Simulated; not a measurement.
# How strongly the parts of twisted fluorographene monolayer on bilayer, 38.21° (84 atoms) bind, part 3 of 3

Aim: the interaction energy between the two parts of twisted fluorographene monolayer on bilayer, 38.21° (84 atoms) and its distance dependence.

Kohn-Sham DFT, PBE+D3(BJ), PAW (set soft_2), plane waves.

The cell: 42 C and 42 F. The cell is under 6 Å thick along two periodic directions.

So far. Step 11 (Upper part moved by +3 Å): Upper part moved by +3 Å: the energy stands 0.285 eV above that of the reference.

## Step 12: Whole cell, LDA

The three cells are solved again with another functional, at the same geometry, to see how much of the binding hangs on it.

This step: Kohn-Sham DFT, LDA, PAW (set soft_2), plane waves.

File input.yaml:

```yaml
crystal:
  lattice:
    - [6.879, 0.0, 0.0]
    - [-3.4395, 5.95739, 0.0]
    - [0.0, 0.0, 31.44]
  atoms:
    [... the 84 atom lines of step 4 ...]
kpoints:
  mp_grid: { grid: [3, 3, 1] }
hamiltonian:
  xc: lda
scf:
  occupations: { method: fermi_dirac, width: 0.025 }
output:
  forces: true
```

Command:

```console
$ dft run input.yaml --threads 4 --pin off --max-ram 15872MiB --backend cpu --events-out ev --progress --plain --runs-dir out
```

Numbers of over 12 decimals in the logs are rounded to 6 here.

Output:

```text
[...]
Crystal: 84 atoms, lattice volume = 1288.439 Å³
Basis set: ecut = 420 eV, 25245 PW (Γ)
Bands: 315, of which v1, the nominal top of the filled ones, is band 231 counted from 1 (230 counted from 0)
Symmetry: 1 space group operations
[...]
k-points: 5 of 9 (time reversal used)
[...]
SCF iter   1: F=—  HF=-43499.969106 eV  |F-HF|=—  |Δ(HF+E_count)|=         —  Δρ=1.08e-2  dr2=9.58e-1  ethr=1.77e-3  ⟨swp⟩=8.0  Hψ=6912  notcnv=0  defer=339
[...]
SCF iter   8: F=-43499.715843 eV  HF=-43499.715843 eV  |F-HF|=3.70e-8  |Δ(HF+E_count)|=   2.81e-9  Δρ=2.59e-6  dr2=7.17e-8  ethr=2.16e-11  ⟨swp⟩=5.0  Hψ=5651  notcnv=0
SCF 1 converged in 8 iterations: F = -43499.715843 eV  dr2 = 7.17e-8
[...]
SCF converged after 8 iterations
Free energy (F): -43499.715843 eV
[...]
Internal energy: -43499.715843 eV  (E = F + TS)
E sigma→0 (E₀):  -43499.715843 eV
Fermi energy:    0.378804 eV
[...]
Σ components = -43499.715843   (vs F -43499.715843, Δ=0.00e0)
--- Forces (eV/Å), atoms counted from 1 ---
  atom   1  C     -0.00003575    -0.00183217     0.31194672
  atom   2  C      0.01137651     0.00693827    -0.32980208
  atom   3  F     -0.00394420    -0.00465353    -0.75008042
  atom   4  F     -0.00075571    -0.00441492     0.80233070
[...]
atom  84  F     -0.00134277     0.00170387     0.75956119
  max |Σ_I F_I| component: 7.86e-3 eV/Å
```

The job ended after 87 s (4 threads of Arm Neoverse V1, shared host; peak memory 6.4 GiB; 5.7 min of CPU time).

## Step 13: Lower part, LDA

A part alone at that level.

input.yaml: that of step 12 with these lines changed.

```diff
@@ -6,3 +6,3 @@
   atoms:
-    [... the 84 atom lines of step 4 ...]
+    [... the 56 atom lines of step 5 ...]
 kpoints:
```

Output:

```text
[...]
Crystal: 56 atoms, lattice volume = 1288.439 Å³
Basis set: ecut = 420 eV, 25245 PW (Γ)
Bands: 210, of which v1, the nominal top of the filled ones, is band 154 counted from 1 (153 counted from 0)
Symmetry: 1 space group operations
[...]
k-points: 5 of 9 (time reversal used)
[...]
SCF iter   1: F=—  HF=-28999.936397 eV  |F-HF|=—  |Δ(HF+E_count)|=         —  Δρ=8.78e-3  dr2=6.34e-1  ethr=1.77e-3  ⟨swp⟩=8.0  Hψ=4763  notcnv=0  defer=214
[...]
SCF iter   8: F=-28999.765217 eV  HF=-28999.765217 eV  |F-HF|=3.67e-10  |Δ(HF+E_count)|=   5.16e-8  Δρ=1.44e-6  dr2=1.85e-8  ethr=3.25e-11  ⟨swp⟩=5.0  Hψ=3732  notcnv=0
SCF 1 converged in 8 iterations: F = -28999.765217 eV  dr2 = 1.85e-8
[...]
SCF converged after 8 iterations
Free energy (F): -28999.765217 eV
[...]
Internal energy: -28999.765217 eV  (E = F + TS)
E sigma→0 (E₀):  -28999.765217 eV
Fermi energy:    -1.918174 eV
[...]
--- Forces (eV/Å), atoms counted from 1 ---
  atom   1  C     -0.00003948    -0.00182809     0.31202925
  atom   2  C      0.01137490     0.00692515    -0.32976554
  atom   3  F     -0.00394309    -0.00464303    -0.75022402
  atom   4  F     -0.00075679    -0.00447023     0.80230014
  atom   5  C     -0.00669507    -0.00382472     0.31507647
  atom   6  C      0.00201787    -0.00055223    -0.31845169
  atom   7  F     -0.00218967    -0.00175444    -0.74641352
  atom   8  F      0.00060415     0.00011995     0.79455214
  atom   9  C     -0.00686403     0.00296481     0.31398324
  atom  10  C      0.01245004    -0.00021244    -0.33269367
  atom  11  F      0.00155538    -0.00359252    -0.74617558
  atom  12  F     -0.00533901    -0.00146432     0.79953010
  atom  13  C      0.00369529     0.00072648     0.31891410
  atom  14  C      0.00478098    -0.00429181    -0.33558865
[...]
atom  55  F     -0.00362879     0.00490562    -0.79327973
  atom  56  F     -0.00156970     0.00277737     0.74606657
  max |Σ_I F_I| component: 1.13e-2 eV/Å
```

Run time: 46 s. Hardware: 4 threads; peak memory 4.4 GiB.

## Step 14: Upper part, LDA

A part alone at that level.

input.yaml: that of step 13 with these lines changed.

```diff
@@ -6,3 +6,3 @@
   atoms:
-    [... the 56 atom lines of step 5 ...]
+    [... the 28 atom lines of step 6 ...]
 kpoints:
```

Output:

```text
[...]
Crystal: 28 atoms, lattice volume = 1288.439 Å³
Basis set: ecut = 420 eV, 25245 PW (Γ)
Bands: 105, of which v1, the nominal top of the filled ones, is band 77 counted from 1 (76 counted from 0)
Symmetry: 1 space group operations
[...]
k-points: 5 of 9 (time reversal used)
[...]
SCF iter   1: F=—  HF=-14499.876776 eV  |F-HF|=—  |Δ(HF+E_count)|=         —  Δρ=5.97e-3  dr2=2.91e-1  ethr=1.77e-3  ⟨swp⟩=8.0  Hψ=2506  notcnv=0  defer=60
[...]
SCF iter   8: F=-14499.798550 eV  HF=-14499.798550 eV  |F-HF|=4.71e-10  |Δ(HF+E_count)|=   9.48e-8  Δρ=7.40e-7  dr2=3.43e-9  ethr=6.49e-11  ⟨swp⟩=5.0  Hψ=1604  notcnv=0
SCF 1 converged in 8 iterations: F = -14499.798550 eV  dr2 = 3.43e-9
[...]
SCF converged after 8 iterations
Free energy (F): -14499.798550 eV
[...]
Internal energy: -14499.798550 eV  (E = F + TS)
E sigma→0 (E₀):  -14499.798550 eV
Fermi energy:    -4.185595 eV
[...]
--- Forces (eV/Å), atoms counted from 1 ---
  atom   1  C     -0.00193281     0.00271720     0.33264250
  atom   2  C      0.00699873    -0.00205070    -0.32017508
  atom   3  F     -0.00521565     0.00016045    -0.80359553
  atom   4  F     -0.00297114     0.00693417     0.77476724
  atom   5  C      0.00746670    -0.01713712     0.34723862
  atom   6  C      0.00635226    -0.00602098    -0.33582826
  atom   7  F     -0.00508021     0.00407081    -0.80935266
  atom   8  F     -0.00094745     0.00262138     0.79419855
  atom   9  C      0.01262911    -0.00346005     0.32388061
  atom  10  C     -0.00250214    -0.01185821    -0.33127155
  atom  11  F     -0.00042866     0.00279606    -0.79264921
  atom  12  F     -0.00598601     0.00278088     0.80051625
  atom  13  C      0.00386215    -0.00709693     0.34585548
  atom  14  C      0.00917943    -0.00434209    -0.31883546
[...]
atom  27  F      0.00004014    -0.00297364    -0.80344448
  atom  28  F     -0.00162627     0.00174215     0.80104990
  max |Σ_I F_I| component: 4.54e-3 eV/Å
```

Wall time 18 s (4 threads); peak memory 2.4 GiB.

At this level the whole less its parts is -0.152 eV.

## Step 15: Whole cell, revPBE+D3(BJ)

The three cells are solved again with another functional, at the same geometry, to see how much of the binding hangs on it.

This step: Kohn-Sham DFT, revPBE+D3(BJ), PAW (set soft_2), plane waves.

Input and log are left out; they have the form of those shown for this kind of step.

Run time: 84 s. Hardware: 4 threads of Arm Neoverse V1, shared host; peak memory 6.6 GiB.

## Step 16: Lower part, revPBE+D3(BJ)

A part alone at that level.

input.yaml, the sections that differ from step 14:

```yaml
crystal:
  lattice:
    - [6.879, 0.0, 0.0]
    - [-3.4395, 5.95739, 0.0]
    - [0.0, 0.0, 31.44]
  atoms:
    [... the 56 atom lines of step 5 ...]
hamiltonian:
  xc: revpbe
  dispersion: d3bj
# kpoints, scf, output: as in step 14
```

Output:

```text
[...]
Crystal: 56 atoms, lattice volume = 1288.439 Å³
Basis set: ecut = 420 eV, 25245 PW (Γ), exchange–correlation on 96×96×432 points (8 copies of the dense FFT grid, shifted against one another)
Bands: 210, of which v1, the nominal top of the filled ones, is band 154 counted from 1 (153 counted from 0)
Symmetry: 1 space group operations
[...]
k-points: 5 of 9 (time reversal used)
[...]
SCF iter   1: F=—  HF=-29705.681432 eV  |F-HF|=—  |Δ(HF+E_count)|=         —  Δρ=6.30e-3  dr2=2.37e-1  ethr=1.77e-3  ⟨swp⟩=8.2  Hψ=4523  notcnv=0  defer=211
[...]
SCF iter   8: F=-29705.649565 eV  HF=-29705.649565 eV  |F-HF|=3.01e-8  |Δ(HF+E_count)|=   8.92e-7  Δρ=2.49e-6  dr2=5.94e-8  ethr=3.25e-11  ⟨swp⟩=5.0  Hψ=3681  notcnv=0
SCF 1 converged in 8 iterations: F = -29705.649565 eV  dr2 = 5.94e-8
[...]
SCF converged after 8 iterations
Free energy (F): -29705.649565 eV
[...]
Internal energy: -29705.649565 eV  (E = F + TS)
E sigma→0 (E₀):  -29705.649565 eV
Fermi energy:    -1.333495 eV
[...]
Σ components = -29705.649565   (vs F -29705.649565, Δ=0.00e0)
--- Forces (eV/Å), atoms counted from 1 ---
  atom   1  C     -0.00018561    -0.00203637    -0.04560008
  atom   2  C      0.01147267     0.00682403     0.05018425
  atom   3  F     -0.00416449    -0.00493925     0.13979785
  atom   4  F     -0.00027027    -0.00459487    -0.15806079
[...]
atom  56  F     -0.00175256     0.00235512    -0.14321710
  max |Σ_I F_I| component: 5.93e-5 eV/Å
```

Run time: 47 s. Hardware: 4 threads; peak memory 4.6 GiB.

## Step 17: Upper part, revPBE+D3(BJ)

A part alone at that level.

Input and log are left out; they have the form of those shown for this kind of step.

The job ended after 17 s (4 threads of Arm Neoverse V1, shared host; peak memory 2.5 GiB; 66 s of CPU time).

At this level the whole less its parts is -0.345 eV.

## Step 18: Interaction energy

Whole cell less its two parts, each frozen at the geometry of the whole and solved in the same cell with the same functional, so that energy zeros cancel. The upper part is 'layer 3' and the lower part 'layer 1 and layer 2', so the cut is under the top layer, which needn't be the twisted interface. The nearest atoms of the two parts stand 2.83 Å apart. The face is 40.98 Å².

```tsv
functional	interaction energy (eV)	of it, the added dispersion term (eV)	per area (meV/Å²)	per area (J/m²)	per atom of the upper part (meV)
PBE+D3(BJ)	-0.338	-0.344	-8.3	-0.13	-12.1
LDA	-0.152	-	-3.7	-0.06	-5.4
revPBE+D3(BJ)	-0.345	-0.479	-8.4	-0.14	-12.3
```

## Step 19: Energy against separation

The upper part is moved rigidly along the normal from its place in the reference.

```tsv
shift (Å)	energy change (eV)	per area (meV/Å²)	share of the binding lost (%)	gap (eV)
-0.3	0.050	1.23	-	3.04
+0.0	0.000	0.00	-	3.05
+0.3	0.042	1.02	12	3.06
+0.8	0.132	3.23	39	3.08
+1.6	0.224	5.46	66	3.09
+3.0	0.285	6.95	84	3.10
```

## Step 20: Levels of whole and parts

```tsv
cell	gap (eV)	vacuum level at the upper face, over the highest filled level, or over E_F where no gap is given (eV)	moment (μB)
whole	3.05	7.69	no spin
lower part	3.10	7.69	no spin
upper part	3.21	7.69	no spin
```

## Step 21: Outcome

The parts bind with 8.3 meV/Å² (0.338 eV for the cell) at the level PBE+D3(BJ). The added dispersion term contributes -0.344 eV, the functional itself 0.006 eV. At this one geometry the functionals range from -8.4 (revPBE+D3(BJ)) to -3.7 meV/Å² (LDA). The curvature over ±0.3 Å is 0.40×10²⁰ N/m³. At +3.0 Å, 84 % of the binding is lost; the shift also narrows the vacuum to the periodic image. On the run's k-points the gap of the whole, 3.05 eV, lies 0.042 eV under the smaller of the parts'.

Caveats: The parts are frozen, so the energy of their deformation isn't counted. No correction is made for dipoles across the vacuum, and the parts also feel their periodic images through it.

The DFT runs together took 25 min of wall time.

[Logs are printed without paths, hosts, clocks, repeated set-up lines and the standing remarks that a program may print on its own settings, such as how far it seeks lower states.]

[Hosts, paths, dates, database ids (printed as entryN), source tags and the programs' standing remarks are cut or masked in the printed files.]
